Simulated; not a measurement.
Records of electronic-structure calculations.

```xyz
3
Lattice="3.743 0.000 0.000 -1.871 3.241 0.000 0.000 0.000 20.672" Properties=species:S:1:pos:R:3 subject="1T-PdSTe monolayer in a perpendicular field" method="plane-wave DFT, PBE-D3(BJ), built-in PAW (and 10 further levels or steps)" program="unnamed code" settings_of_one_run="cutoff 420 eV, 12×12×1 k-mesh, smearing width 0.02585 eV, 1 layers, stack 1T-PdSTe monolayer" cost="19 runs, 1.9 min in all on 4 threads of Intel Xeon 6975P-C (Granite Rapids), shared host (the runs of this entry)" notes="The program’s warnings: xc potential rough in thin density. Across the functionals the thickness runs from 5.03 to 5.09 Å; those runs use a coarser k-mesh, so they are to be compared with each other. Semilocal functionals give gaps that are too small, and excitons are not included. Spin-orbit coupling is left out, which matters for the bands of elements this heavy." gap_without_field="0.295 eV" ionisation_energy_upper_face="6.07 eV" electron_affinity_upper_face="5.77 eV" step_between_the_vacuum_levels="1.51 eV" equivalent_conductor_thickness_atoms_held="5.09 Å" equivalent_conductor_thickness_atoms_relaxed="5.09 Å" equivalent_conductor_thickness_lda="5.09 Å" equivalent_conductor_thickness_pbe="5.09 Å" equivalent_conductor_thickness_r2scan="5.03 Å" equivalent_conductor_thickness_hse06="5.03 Å"
Te    1.871    1.080    9.000
Pd    0.000    0.000   10.482
S     0.000    2.161   11.672
```

[Logs are printed without paths, hosts, clocks, repeated set-up lines and the standing remarks that a program may print on its own settings, such as how far it seeks lower states.]

[Hosts, paths, dates, database ids (printed as entryN), source tags and the programs' standing remarks are cut or masked in the printed files.]

[Maps of the electrostatic potential energy from the program leave out the sawtooth potential of an applied field or a dipole correction, so their vacuum need not be flat; planar profiles and work functions include it.]
